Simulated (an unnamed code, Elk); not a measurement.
# Bonding as seen by X-rays: CoHOF

The structure of CoHOF used here is made up (a known structure type with other elements) and was relaxed beforehand with PBE. The aim is the Fourier transform of its all-electron density, F(hkl), set beside the sum over free spherical atoms that refinements use.

Main program and level: Elk 11.2.3 (patched build); DFT, PBE, all-electron APW+lo, Dirac cores, scalar-relativistic bands, static density, ferromagnetic start.

This account leaves out most program logs.

The structure was built from a prototype and need not be the compound's stable phase.

## Step 1: Set-up

The structure is hexagonal, space group P6_3mc (No. 186). Conventional cell: a = 3.178 Å, b = 3.178 Å, c = 9.335 Å, α = 90.00°, β = 90.00°, γ = 120.00°. Nearest to Co lie 3 O at 2.03 Å and 3 F at 2.18 Å. Nearest to F lie 3 Co at 2.18 Å. O has 1 H at 0.98 Å and 3 Co at 2.03 Å nearest. H has 1 O at 0.98 Å nearest. Farther neighbours and most contacts between anions are not listed.

Coordinates:

```cif
data_structure
_symmetry_space_group_name_H-M 'P 1'
_symmetry_Int_Tables_number 1
_cell_length_a 3.1780
_cell_length_b 3.1780
_cell_length_c 9.3350
_cell_angle_alpha 90.000
_cell_angle_beta 90.000
_cell_angle_gamma 120.000
_cell_volume 81.65
loop_
_atom_site_label
_atom_site_type_symbol
_atom_site_fract_x
_atom_site_fract_y
_atom_site_fract_z
_atom_site_occupancy
Co1 Co 0.66667 0.33333 0.48927 1
Co2 Co 0.33333 0.66667 0.98927 1
F3 F 0.66667 0.33333 0.86341 1
F4 F 0.33333 0.66667 0.36341 1
O5 O 0.00000 0.00000 0.58350 1
O6 O 0.00000 0.00000 0.08350 1
H7 H 0.00000 0.00000 0.68802 1
H8 H 0.00000 0.00000 0.18802 1
```

## Step 2: Ground state and structure factors

An all-electron density is needed, since X-rays see the cores too. Task 0 finds the density and task 195 Fourier-transforms it; tshift is off so that phases refer to the origin typed.

elk.in reads:

```
tasks
  0
  195
  196

xctype
  20

spinpol
  .true.

rgkmax
  7.0

gmaxvr
  14.0

lmaxo
  7

lmaxapw
  8

swidth
  0.002

tshift
  .false.

ramdisk
  .false.

hmaxvr
  5.5

maxscl
  120

epspot
  1e-06

reducebf
  0.8

sppath
  './'

avec
  6.00552708462 0.00000000000 0.00000000000
  -3.00276354231 5.20093901840 0.00000000000
  0.00000000000 0.00000000000 17.64068454671

atoms
  4
  'Co.in'
  2
  0.6666666667 0.3333333333 0.4892715097   0.000000 0.000000 -0.125000
  0.3333333333 0.6666666667 -0.0107284903   0.000000 0.000000 -0.125000
  'F.in'
  2
  0.6666666667 0.3333333333 0.8634074568   0.000000 0.000000 0.000000
  0.3333333333 0.6666666667 0.3634074568   0.000000 0.000000 0.000000
  'O.in'
  2
  -0.0000000000 -0.0000000000 0.5835031774   0.000000 0.000000 0.000000
  0.0000000000 0.0000000000 0.0835031774   0.000000 0.000000 0.000000
  'H.in'
  2
  -0.0000000000 -0.0000000000 0.6880178561   0.000000 0.000000 0.000000
  0.0000000000 0.0000000000 0.1880178561   0.000000 0.000000 0.000000

ngridk
  7 7 2
```

Run with:

```
$ OMP_NUM_THREADS=4 elk
```

Wall time 14 min (4 threads of Arm Neoverse V2, shared host); peak memory 0.62 GiB.

SFACRHO.OUT:

```text

h k l indices transformed by vhmat matrix:
   1.000000000       0.000000000       0.000000000    
   0.000000000       1.000000000       0.000000000    
   0.000000000       0.000000000       1.000000000    

      h      k      l  multipl.   |H|            Re(F)            Im(F)           |F|

      0      0      0      1   0.0000000       90.000001      0.38842780E-15   90.000001    
      0      0      1      1  0.35617582     -0.12459334E-13 -0.29921816E-13  0.32412191E-13
      0      0     -1      1  0.35617582     -0.13355420E-13  0.30437066E-13  0.33238265E-13
      0      0     -2      1  0.71235164       52.606563       9.2945857       53.421343    
      0      0      2      1  0.71235164       52.606563      -9.2945857       53.421343    
      0      0      3      1   1.0685275     -0.18198020E-13 -0.28181915E-13  0.33546808E-13
      0      0     -3      1   1.0685275     -0.18698335E-13  0.28124043E-13  0.33772615E-13
      0     -1      0      3   1.2080867      -15.661121     -0.46172033E-14   15.661121    
      0      1      0      3   1.2080867      -15.661121      0.42278690E-14   15.661121    
      1     -1     -1      3   1.2594978      -6.7842647      -29.103694       29.883963    
      1     -1      1      3   1.2594978       6.7842647      -29.103694       29.883963    
      1      0     -1      3   1.2594978       6.7842647       29.103694       29.883963    
     -1      1      1      3   1.2594978      -6.7842647       29.103694       29.883963    
      0      1     -2      3   1.4024687      -14.444762      -19.773461       24.487567    
      0     -1      2      3   1.4024687      -14.444762       19.773461       24.487567    
     -1      1     -2      3   1.4024687      -14.444762      -19.773461       24.487567    
      0      1      2      3   1.4024687      -14.444762       19.773461       24.487567    
      0      0     -4      1   1.4247033       21.427025      -1.9068064       21.511701
```

Elk indexes on the primitive cell of elk.in and gives |H| = 4π sin θ/λ in inverse bohr. Below, one row stands for each form hkl of the conventional cell (m members, Friedel mates merged), F is for one primitive cell and the density is static (no thermal factor). Free-atom factors are Waasmaier and Kirfel's, and R is Σm||F|−|F'||/Σm|F|. Elk warned that it couldn't find a linearisation energy, which lowers the accuracy of some states in this run and its variants.

```tsv
hkl	m	sin θ/λ (Å⁻¹)	abs F, DFT	neutral atoms	diff.	abs of complex diff.
001	2	0.054	0.000	0.000	+0.000	0.000
002	2	0.107	53.421	52.970	+0.451	0.465
003	2	0.161	0.000	0.000	+0.000	0.000
100	6	0.182	15.661	15.827	-0.166	0.166
101	12	0.189	29.884	30.015	-0.131	0.320
102	12	0.211	24.488	24.321	+0.167	0.593
004	2	0.214	21.512	21.949	-0.437	0.894
103	12	0.242	42.248	42.050	+0.198	0.216
005	2	0.268	0.000	0.000	+0.000	0.000
104	12	0.281	20.064	19.810	+0.253	0.257
110	6	0.315	52.390	52.408	-0.018	0.018
111	12	0.319	0.000	0.000	+0.000	0.000
006	2	0.321	28.279	28.350	-0.070	0.156
105	12	0.324	35.568	35.474	+0.094	0.098
112	12	0.332	35.683	35.777	-0.094	0.116
113	12	0.353	0.000	0.000	+0.000	0.000
200	6	0.363	12.793	12.895	-0.102	0.102
201	12	0.367	22.454	22.604	-0.150	0.155
```

## Step 3: The magnetisation density

The same run holds the spin density, and task 196 transforms it. The order is that of the start, and no other was tried.

SFACMAG_1.OUT:

```text

h k l indices transformed by vhmat matrix:
   1.000000000       0.000000000       0.000000000    
   0.000000000       1.000000000       0.000000000    
   0.000000000       0.000000000       1.000000000    

      h      k      l  multipl.   |H|            Re(F)            Im(F)           |F|

      0      0      0      1   0.0000000       5.9999824      0.93291072E-17   5.9999824    
      0      0      1      1  0.35617582     -0.77965637E-15 -0.24813308E-14  0.26009357E-14
      0      0     -1      1  0.35617582     -0.77907298E-15  0.25076416E-14  0.26258753E-14
      0      0     -2      1  0.71235164       4.9125902      0.56582946       4.9450688    
      0      0      2      1  0.71235164       4.9125902     -0.56582946       4.9450688    
      0      0      3      1   1.0685275     -0.10403002E-14 -0.41591591E-14  0.42872869E-14
      0      0     -3      1   1.0685275     -0.12788482E-14  0.40990554E-14  0.42939152E-14
      0     -1      0      3   1.2080867      -1.9622266     -0.11012107E-14   1.9622266    
      0      1      0      3   1.2080867      -1.9622266      0.11074810E-14   1.9622266    
      1     -1     -1      3   1.2594978      0.13280209      -3.4716055       3.4741447    
      1     -1      1      3   1.2594978     -0.13280209      -3.4716055       3.4741447    
      1      0     -1      3   1.2594978     -0.13280209       3.4716055       3.4741447    
     -1      1      1      3   1.2594978      0.13280209       3.4716055       3.4741447    
      0      1     -2      3   1.4024687      -1.7816731     -0.57279766       1.8714850    
      0     -1      2      3   1.4024687      -1.7816731      0.57279766       1.8714850    
     -1      1     -2      3   1.4024687      -1.7816731     -0.57279766       1.8714850
```

The total moment is 6.00 μB a cell; sphere moments: Co1 +2.66, Co2 +2.66, F3 +0.10, F4 +0.10, O5 +0.10, O6 +0.10, H7 0.00, H8 0.00 μB. Polarised neutrons measure spin and orbital magnetisation together; without spin-orbit coupling the run gives the spin part:

```tsv
hkl	sin θ/λ (Å⁻¹)	abs F_M (μB)
001	0.054	0.000
002	0.107	4.945
003	0.161	0.000
100	0.182	1.962
101	0.189	3.474
102	0.211	1.872
004	0.214	3.332
103	0.242	3.001
005	0.268	0.000
104	0.281	1.532
110	0.315	2.979
111	0.319	0.000
006	0.321	2.305
105	0.324	2.131
```

## Step 4: The highest occupied states alone

An energy window below the Fermi level keeps the highest occupied states, to see at which angles they scatter; shallow core shells can lie inside it and anion s states outside. No new self-consistency is needed.

elk.in: that of step 2 with these lines changed.

```diff
@@ -1,5 +1,3 @@
 tasks
-  0
   195
-  196
 
@@ -44,2 +42,5 @@
 
+wsfac
+  -0.233570 0.433930
+
 sppath
```

Run with:

```
$ OMP_NUM_THREADS=4 elk
```

Wall time 9.8 s (4 threads); peak memory 0.29 GiB; 15 s of CPU time.

States within 10 eV below the Fermi level hold 38.00 electrons; any levels below the window count with the cores. Their amplitudes can exceed the total, where window and core parts have opposite phase:

```tsv
hkl	sin θ/λ (Å⁻¹)	abs F, window	abs F, all
001	0.054	0.000	0.000
002	0.107	16.303	53.421
003	0.161	0.000	0.000
100	0.182	2.369	15.661
101	0.189	6.307	29.884
102	0.211	8.905	24.488
004	0.214	4.093	21.512
103	0.242	11.460	42.248
005	0.268	0.000	0.000
104	0.281	3.994	20.064
```

## Step 5: Another try

In this try the input is made faulty on purpose, to show what that does.

The input is changed as shown.

elk.in: that of step 4 with these lines changed.

```diff
@@ -1,3 +1,5 @@
 tasks
+  0
   195
+  196
 
@@ -34,3 +36,3 @@
 maxscl
-  120
+  3
 
@@ -41,5 +43,2 @@
   0.8
-
-wsfac
-  -0.233570 0.433930
```

Run with:

```
$ OMP_NUM_THREADS=4 elk
```

Run time: 65 s. Hardware: 4 threads; peak memory 0.53 GiB.

The run stopped without converging, so none of its numbers is a property of the system.

The fault put into the input: too few SCF loops.

## Step 6: Another functional

The difference from free atoms is small, so it is set against the change that LDA (Perdew-Wang) makes.

elk.in: that of step 5 with these lines changed.

```diff
@@ -6,3 +6,3 @@
 xctype
-  20
+  3
 
@@ -36,3 +36,3 @@
 maxscl
-  3
+  120
```

Run with:

```
$ OMP_NUM_THREADS=4 elk
```

The job ended after 4 min (4 threads; peak memory 0.35 GiB).

Against the first run R = 0.54 %; the largest change is +0.225 at 220. The moment goes from 6.00 to 6.00 μB.

## Step 7: Basis size

The basis and the expansions that go with it are enlarged, to see whether the differences are converged.

elk.in: that of step 6 with these lines changed.

```diff
@@ -6,3 +6,3 @@
 xctype
-  3
+  20
 
@@ -12,12 +12,12 @@
 rgkmax
-  7.0
+  8.5
 
 gmaxvr
-  14.0
+  18.0
 
 lmaxo
-  7
+  9
 
 lmaxapw
-  8
+  10
```

Run with:

```
$ OMP_NUM_THREADS=4 elk
```

It took 6.5 min on 4 threads; peak memory 0.89 GiB.

The run was cut off at its time limit.

## Step 8: With a Hubbard U

A Hubbard U is put on the d shell, to see how far it moves the factors.

elk.in: that of step 7 with these lines changed.

```diff
@@ -12,12 +12,12 @@
 rgkmax
-  8.5
+  7.0
 
 gmaxvr
-  18.0
+  14.0
 
 lmaxo
-  9
+  7
 
 lmaxapw
-  10
+  8
 
@@ -73 +73,5 @@
   7 7 2
+
+dft+u
+  1 1
+  1 2 0.121273 0.000000
```

Run with:

```
$ OMP_NUM_THREADS=4 elk
```

Run time: 3.9 min. Hardware: 4 threads; peak memory 0.55 GiB.

The run was cut off at its time limit.

## Step 9: Settings against the effect

```tsv
run	R against the first run (%)	R against neutral atoms, low angle (%)	wall time
PBE, rgkmax 7	0.00	0.72	14 min
LDA (Perdew-Wang)	0.54	0.43	4 min
```

## Step 10: Summary of results

```yaml
r_against_neutral_atoms_sin_theta_lambda_0p3_a_minus1: 0.72 %
r_against_neutral_atoms_0p3_to_0p83_a_minus1: 0.61 %
```

**Reading.** Independent neutral atoms miss the calculated amplitudes by R = 0.72 % below 0.3 Å⁻¹ and 0.61 % from there to 0.83 Å⁻¹; by shells, 0.85 % below 0.15 Å⁻¹ (1 form), 0.71 % 0.15 to 0.3 (6 forms), 0.38 % 0.3 to 0.45 (14 forms), 0.65 % above 0.45 (78 forms). Bonding, aspherical density and the tables' own atoms all enter these figures, and the runs don't part them. The largest change of an amplitude is +0.45 electrons, at 002. R counts amplitudes alone; phases shift too. The magnetic order is that of the start. No other order was tried here, and an antiferromagnetic one would change or move the magnetic intensity. The window's part falls from 38.0 electrons at the origin to at most 4.20 between 0.45 and 0.83 Å⁻¹, where compact states inside the window still scatter. Below 0.3 Å⁻¹ the changes that finished (LDA (Perdew-Wang)) move F by R = 0.31 % at most, against the 0.72 % that separates it from free atoms, so the difference from free atoms is only partly resolved. A single amplitude moves by up to 0.23 electrons, against 0.45 for the largest difference from free atoms. The magnetic factors move by R = 11.7 % (LDA (Perdew-Wang)), so they aren't settled to better than that. The basis has no finished test. The k-mesh has no finished test. Part of the difference isn't bonding: the tables are fits to free atoms and ions calculated by other methods than this functional. Thermal motion, anomalous dispersion and extinction are left out.

[Logs are printed without paths, hosts, clocks, repeated set-up lines and the standing remarks that a program may print on its own settings, such as how far it seeks lower states.]

[Hosts, paths, dates, database ids (printed as entryN), source tags and the programs' standing remarks are cut or masked in the printed files.]
